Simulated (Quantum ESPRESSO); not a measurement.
# Band extrema and thermoelectric coefficients of Na3TeCl (invented, antiperovskite type)

Aim: where do the bands of Na3TeCl (invented, antiperovskite type) have their extrema, how heavy are electrons and holes, and what Seebeck coefficient follows?

Method: DFT PBEsol, scalar-relativistic, plane waves, GBRV ultrasoft pseudopotentials, in Quantum ESPRESSO 7.5.

This is a report of a sequence of runs, with most program output left out.

## Step 1: Starting point

It takes space group Pm-3m (No. 221, cubic). The conventional cell has a = 6.460 Å, b = 6.460 Å, c = 6.460 Å, α = 90.00°, β = 90.00°, γ = 90.00°. Nearest to Cl lie 12 Na at 4.57 Å. Nearest to Te lie 6 Na at 3.23 Å. Na has 2 Te at 3.23 Å nearest. Farther neighbours and most contacts between anions are not listed.

## Step 2: A first look on a coarse mesh

A coarse mesh with broad smearing shows cheaply whether there is a gap and how far the cell is from rest. The later settings follow from it.

Contents of probe.in:

```
&control
   calculation = 'scf'
   prefix = 'x'
   outdir = './tmp'
   pseudo_dir = './pseudo'
   tprnfor = .true.
   tstress = .true.
   verbosity = 'high'
/
&system
   ibrav = 0
   nat = 5
   ntyp = 3
   ecutwfc = 45.0
   ecutrho = 270.0
   occupations = 'smearing'
   smearing = 'gaussian'
   degauss = 0.01
/
&electrons
   conv_thr = 1.0d-07
   mixing_beta = 0.7
   electron_maxstep = 100
/
ATOMIC_SPECIES
 Cl     35.4500  Cl.upf
 Te    127.6000  Te.upf
 Na     22.9898  Na.upf
CELL_PARAMETERS angstrom
     6.460000000    0.000000000    0.000000000
     0.000000000    6.460000000    0.000000000
     0.000000000    0.000000000    6.460000000
ATOMIC_POSITIONS crystal
 Cl     0.000000000   0.000000000   0.000000000
 Te     0.500000000   0.500000000   0.500000000
 Na     0.500000000   0.500000000   0.000000000
 Na     0.500000000   0.000000000   0.500000000
 Na     0.000000000   0.500000000   0.500000000
K_POINTS automatic
 4 4 4 0 0 0
```

Started as:

```sh
OMP_NUM_THREADS=1 mpirun -n 4 pw.x -nk 4 -in probe.in > probe.out
```

It took 16 s on 4 MPI ranks of Intel Xeon Platinum 8488C (Sapphire Rapids), shared host; peak memory 0.24 GiB; 64 s of CPU time.

Numbers from this step:

- free energy: -4699.6432 eV
- energy per atom: -939.9286 eV
- volume per atom: 53.92 Å³
- pressure: -2.243 GPa
- gap on the ground-state mesh: 2.093 eV

The cell starts stretched (-2.2 GPa), and the mesh shows a gap of 2.09 eV.

## Step 3: Relaxation

Band edges move by tens of meV for each per cent of volume, so cell and ions are relaxed before anything is read from the bands.

relax.in, as its differences from probe.in of step 2:

```diff
@@ -1,3 +1,3 @@
 &control
-   calculation = 'scf'
+   calculation = 'vc-relax'
    prefix = 'x'
@@ -7,3 +7,5 @@
    tstress = .true.
-   verbosity = 'high'
+   forc_conv_thr = 2.0d-05
+   etot_conv_thr = 1.0d-07
+   nstep = 40
 /
@@ -15,10 +17,14 @@
    ecutrho = 270.0
-   occupations = 'smearing'
-   smearing = 'gaussian'
-   degauss = 0.01
+   occupations = 'fixed'
+   nbnd = 22
 /
 &electrons
-   conv_thr = 1.0d-07
+   conv_thr = 1.0d-11
    mixing_beta = 0.7
    electron_maxstep = 100
+/
+&ions
+/
+&cell
+   press_conv_thr = 0.1
 /
```

Started as:

```sh
OMP_NUM_THREADS=1 mpirun -n 4 pw.x -nk 4 -in relax.in > relax.out
```

Elapsed: 3.3 min, on 4 MPI ranks; peak memory 0.26 GiB.

The steps of the relaxation:

```
step  energy less that of the first step (eV)  largest force (eV/Å)  volume (Å³)
   1                                   0.0000                0.0000       269.59
   2                                  -0.0428                0.0000       266.51
   3                                  -0.1056                0.0000       261.95
   4                                  -0.1964                0.0000       255.20
   5                                  -0.3236                0.0000       245.30
   6                                  -0.4909                0.0000       230.93
   7                                  -0.6737                0.0000       210.45
   8                                  -0.7347                0.0000       183.13
   9                                  -0.7468                0.0000       191.67
  10                                  -0.7471                0.0000       190.52
  11                                  -0.7471                0.0000       190.44
  12                                  -0.7412                0.0000       190.44
```

| conventional cell, symmetrised | before | after | change |
| --- | --- | --- | --- |
| a (Å) | 6.460 | 5.753 | -10.9 % |
| b (Å) | 6.460 | 5.753 | -10.9 % |
| c (Å) | 6.460 | 5.753 | -10.9 % |
| volume (Å³/atom) | 53.92 | 38.09 | -29.4 % |

This step gave:

| Property | Result |
| --- | --- |
| free energy | -4700.3844 eV |
| energy per atom | -940.0769 eV |
| volume per atom | 38.09 Å³ |
| pressure | -0.02 GPa |
| gap on the ground-state mesh | 2.544 eV |

The cell shrank by 29.4 % in volume.

## Step 4: Ground state

The self-consistent density of the unstrained cell, on which its band runs build.

Contents of scf.in:

```
&control
   calculation = 'scf'
   prefix = 'x'
   outdir = './tmp'
   pseudo_dir = './pseudo'
   tprnfor = .true.
   tstress = .true.
/
&system
   ibrav = 0
   nat = 5
   ntyp = 3
   ecutwfc = 45.0
   ecutrho = 270.0
   occupations = 'fixed'
   nbnd = 22
/
&electrons
   conv_thr = 1.0d-12
   mixing_beta = 0.7
   electron_maxstep = 100
/
ATOMIC_SPECIES
 Cl     35.4500  Cl.upf
 Te    127.6000  Te.upf
 Na     22.9898  Na.upf
CELL_PARAMETERS angstrom
     5.753333132    0.000000000    0.000000000
     0.000000000    5.753333132    0.000000000
     0.000000000    0.000000000    5.753333132
ATOMIC_POSITIONS crystal
 Cl     0.000000000   0.000000000   0.000000000
 Te     0.500000000   0.500000000   0.500000000
 Na     0.500000000   0.500000000   0.000000000
 Na     0.500000000   0.000000000   0.500000000
 Na     0.000000000   0.500000000   0.500000000
K_POINTS automatic
 4 4 4 0 0 0
```

Started as:

```sh
OMP_NUM_THREADS=1 mpirun -n 4 pw.x -nk 4 -in scf.in > scf.out
```

Wall time 18 s (4 MPI ranks); peak memory 0.18 GiB.

At this level the gap is 2.54 eV on the k-mesh of the self-consistent run, which can miss the band edges.

## Step 5: Bands over the whole zone

Transport needs the bands over the whole zone. They are solved at fixed density on 10×10×10 points, with empty bands.

nscf.in, as its differences from scf.in of step 4:

```diff
@@ -1,3 +1,4 @@
 &control
-   calculation = 'scf'
+  verbosity = 'high'
+   calculation = 'nscf'
    prefix = 'x'
@@ -5,6 +6,5 @@
    pseudo_dir = './pseudo'
-   tprnfor = .true.
-   tstress = .true.
 /
 &system
+  nbnd = 31
    ibrav = 0
@@ -15,5 +15,6 @@
    occupations = 'fixed'
-   nbnd = 22
 /
 &electrons
+  diago_full_acc = .true.
+  diago_thr_init = 1.0d-9
    conv_thr = 1.0d-12
@@ -37,2 +38,2 @@
 K_POINTS automatic
- 4 4 4 0 0 0
+ 10 10 10 0 0 0
```

Started as:

```sh
OMP_NUM_THREADS=1 mpirun -n 4 pw.x -nk 4 -in nscf.in > nscf.out
```

Run time: 30 s. Hardware: 4 MPI ranks; peak memory 0.14 GiB; 2 min of CPU time.

This step gave:

- gap on the band mesh: 2.544 eV

## Step 6: Bands along a path

The levels are followed along a path through the zone.

A path through the symmetry points, for the eye.

bands.in, as its differences from nscf.in of step 5:

```diff
@@ -2,3 +2,3 @@
   verbosity = 'high'
-   calculation = 'nscf'
+   calculation = 'bands'
    prefix = 'x'
@@ -37,3 +37,12 @@
  Na     0.000000000   0.500000000   0.500000000
-K_POINTS automatic
- 10 10 10 0 0 0
+K_POINTS crystal
+ 50
+   0.000000000  0.000000000  0.000000000 1
+   0.000000000  0.062500000  0.000000000 1
+   0.000000000  0.125000000  0.000000000 1
+   0.000000000  0.187500000  0.000000000 1
+   0.000000000  0.250000000  0.000000000 1
+   0.000000000  0.312500000  0.000000000 1
+   0.000000000  0.375000000  0.000000000 1
+   0.000000000  0.437500000  0.000000000 1
+      [... 42 more points cut here ...]
```

Started as:

```sh
OMP_NUM_THREADS=1 mpirun -n 4 pw.x -nk 4 -in bands.in > bands.out
```

The job ended after 27 s (4 MPI ranks; peak memory 0.14 GiB).

Electronic bands along the path, in eV, zero at the Fermi or highest occupied level of the dense run; v1 is the highest filled band, c1 the lowest empty one:

| point | v4 | v3 | v2 | v1 | c1 | c2 | c3 | c4 |
| --- | --- | --- | --- | --- | --- | --- | --- | --- |
| Γ | -0.67 | 0.00 | 0.00 | 0.00 | 2.54 | 4.72 | 4.72 | 7.25 |
| halfway | -0.59 | -0.38 | -0.07 | -0.07 | 3.19 | 4.99 | 5.09 | 6.59 |
| X | -0.48 | -0.48 | -0.18 | -0.18 | 4.08 | 4.86 | 5.57 | 6.20 |
| halfway | -0.47 | -0.29 | -0.17 | -0.15 | 4.37 | 4.39 | 5.88 | 5.90 |
| M | -0.46 | -0.15 | -0.15 | -0.13 | 3.99 | 4.55 | 5.95 | 5.95 |
| halfway | -0.54 | -0.43 | -0.11 | -0.09 | 3.63 | 4.96 | 5.48 | 6.04 |
| Γ | -0.67 | 0.00 | 0.00 | 0.00 | 2.54 | 4.72 | 4.72 | 7.25 |
| halfway | -0.79 | -0.25 | -0.21 | -0.21 | 4.07 | 5.36 | 5.36 | 5.51 |
| R | -0.69 | -0.63 | -0.63 | -0.63 | 4.92 | 4.92 | 4.92 | 6.83 |
| halfway | -0.56 | -0.45 | -0.26 | -0.15 | 4.50 | 4.94 | 5.17 | 5.66 |
| X | -0.48 | -0.48 | -0.18 | -0.18 | 4.08 | 4.86 | 5.57 | 6.20 |
| jump to R | -0.69 | -0.63 | -0.63 | -0.63 | 4.92 | 4.92 | 4.92 | 6.83 |
| halfway | -0.55 | -0.43 | -0.30 | -0.30 | 4.38 | 5.22 | 5.22 | 5.42 |
| M | -0.46 | -0.15 | -0.15 | -0.13 | 3.99 | 4.55 | 5.95 | 5.95 |

The path shows a direct gap of 2.54 eV (valence top at Γ, conduction bottom at Γ).

## Step 7: Effective masses

The curvature is taken from levels at small steps around each extremum, in 13 directions and at two step lengths.

Changes to bands.in since step 6:

```diff
@@ -38,11 +38,11 @@
 K_POINTS crystal
- 50
+ 159
    0.000000000  0.000000000  0.000000000 1
-   0.000000000  0.062500000  0.000000000 1
-   0.000000000  0.125000000  0.000000000 1
-   0.000000000  0.187500000  0.000000000 1
-   0.000000000  0.250000000  0.000000000 1
-   0.000000000  0.312500000  0.000000000 1
-   0.000000000  0.375000000  0.000000000 1
-   0.000000000  0.437500000  0.000000000 1
-      [... 42 more points cut here ...]
+   0.007325371  0.000000000  0.000000000 1
+   0.000000000  0.007325371  0.000000000 1
+   0.000000000  0.000000000  0.007325371 1
+   0.005179820  0.005179820  0.000000000 1
+   0.005179820 -0.005179820  0.000000000 1
+   0.005179820  0.000000000  0.005179820 1
+   0.005179820  0.000000000 -0.005179820 1
+      [... 151 more points cut here ...]
```

It took 1.8 min on 4 MPI ranks; peak memory 0.14 GiB; 7.2 min of CPU time.

Numbers from this step:

| Quantity | Value |
| --- | --- |
| gap | 2.544 eV |
| least direct gap at the extrema | 2.544 eV |

Principal masses from central differences at 0.008 and 0.03 1/Å; none where several bands meet, where no mass tensor could be fitted or where the gap at the point is too small for a parabola; 0.04 and 0.08 1/Å away from Γ, extrapolated to zero step, since the plane-wave count jumps with k. Band extrema:

| band | point | k1 | k2 | k3 | valleys in the zone | degeneracy | E - E_VBM (eV) | direct gap there (eV) | m1 (m_e) | m2 (m_e) | m3 (m_e) | DOS mass of one valley (m_e) | conductivity mass (m_e) | non-parabolicity (1/eV) |
| --- | --- | --- | --- | --- | --- | --- | --- | --- | --- | --- | --- | --- | --- | --- |
| conduction | Γ | 0 | 0 | 0 | 1 | 1 | 2.544 | 2.544 | 0.348 | 0.348 | 0.348 | 0.348 | 0.348 | - |
| valence | Γ | 0 | 0 | 0 | 1 | 3 | 0 | 2.544 | - | - | - | - | - | - |
| valence | M | 0 | -0.5 | -0.5 | 3 | 1 | -0.1325 | 4.118 | 0.693 | 11.2 | 11.2 | 4.44 | 1.85 | - |

Cartesian directions of the cell. Directional masses, by row:

| band | point | branch from the edge | offset from the edge (eV) | m along 100 (m_e) | m along 010 (m_e) | m along 001 (m_e) | m along 110 (m_e) | m along 101 (m_e) | m along 011 (m_e) | m along 111 (m_e) |
| --- | --- | --- | --- | --- | --- | --- | --- | --- | --- | --- |
| conduction | Γ | 1 | 0 | 0.348 | 0.348 | 0.348 | 0.348 | 0.348 | 0.348 | 0.348 |
| valence | Γ | 1 | 0 | 3.67 | 3.67 | 3.67 | 3.67 | 3.67 | 3.67 | 3.6 |
| valence | Γ | 2 | 0 | 3.67 | 3.67 | 3.67 | 3.57 | 3.57 | 3.57 | 3.6 |
| valence | Γ | 3 | 0 | 0.506 | 0.506 | 0.506 | 0.508 | 0.508 | 0.508 | 0.509 |
| valence | M | 1 | 0 | 0.682 | 9.92 | 9.92 | 1.3 | 1.3 | 9.93 | 1.92 |
| valence | M | 2 | 0.0183 | 1.78 | 11.9 | 11.9 | 2.72 | 2.72 | - | 8.42 |
| valence | M | 3 | 0.0183 | 1.87 | 1.8 | 1.8 | 1.93 | 1.93 | 1.35 | 1.42 |

The band alignment (eV, zero at the valence-band maximum):

|  | energy (eV) |
| --- | --- |
| conduction Γ | 2.54 |
| valence Γ | 0.00 |
| valence Γ | 0.00 |
| valence Γ | 0.00 |
| valence M | -0.13 |
| valence M | -0.15 |
| valence M | -0.15 |

The refined gap is 2.544 eV, within a few meV of the value on the ground-state mesh. The valence top is threefold here, which spin–orbit coupling would split.

[end of part 1 of 2]

[Launcher and loader lines and one remark on files are left out of these logs.]

[Logs are printed without paths, hosts, clocks, repeated set-up lines and the standing remarks that a program may print on its own settings, such as how far it seeks lower states.]

[Hosts, paths, dates, database ids (printed as entryN), source tags and the programs' standing remarks are cut or masked in the printed files.]
